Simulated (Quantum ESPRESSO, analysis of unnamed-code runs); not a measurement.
Computed results, one entry a study.

### Vibrations at C_P in AlP (F-43m) from displaced atoms (Quantum ESPRESSO)

The cell holds 64 atoms: 32 Al, 31 P and 1 C. Cell: a = 10.853 Å, b = 10.853 Å, c = 10.853 Å, α = 90.0°, β = 90.0°, γ = 90.0°. It derives from AlP. Nearest the centre at fractional (0.375, 0.375, 0.375): C8 at 0.00 Å, Al34 at 1.99 Å, Al57 at 1.99 Å, Al12 at 1.99 Å, Al19 at 2.00 Å, P46 at 3.75 Å, P37 at 3.75 Å, P38 at 3.76 Å. The cell carries charge −1.

```
method               : Quantum ESPRESSO plane-wave DFT, LDA-PW92, PseudoDojo 0.4.1 SR LDA standard potentials; relaxation of all atoms of a defect supercell at fixed charge in a uniform background (and 2 further levels or steps)
program              : Quantum ESPRESSO 7.5 and analysis of the unnamed code runs 0.2.0
settings of one run  : cutoff 1115.67 eV, 136 bands, potential files Al: Al.upf, C: C.upf, P: P.upf, valence Al: 3.0, C: 4.0, P: 5.0 e, potential kinds Al: nc, C: nc, P: nc
cost                 : 31 runs, 56 min in all on 4 MPI ranks of Arm Neoverse V1, shared host (the runs of this entry)
notes                : The cell carries charge −1 in a uniform background. Limits: harmonic modes at zero temperature, one cell at the zone centre, and LDA-PW92’s own bond lengths, which move frequencies by a few per cent; hydrogen in a bridge or a short hydrogen bond is strongly anharmonic, and modes on the outer displaced atoms depend on the cut.
atoms displaced      : 5
highest modes        : 641 (3 modes), 421, 327 (3 modes), 323 (2 modes) cm⁻¹
highest mode lies on : C8, share 0.82
```

The highest mode lies at 641 cm⁻¹, with a share of 0.82 on C8. In the relaxed cell the nearest neighbours of C8 are Al57 at 1.99 Å, Al19 at 1.99 Å and Al12 at 1.99 Å.

[Logs are printed without paths, hosts, clocks, repeated set-up lines and the standing remarks that a program may print on its own settings, such as how far it seeks lower states.]

[Hosts, paths, dates, database ids (printed as entryN), source tags and the programs' standing remarks are cut or masked in the printed files.]
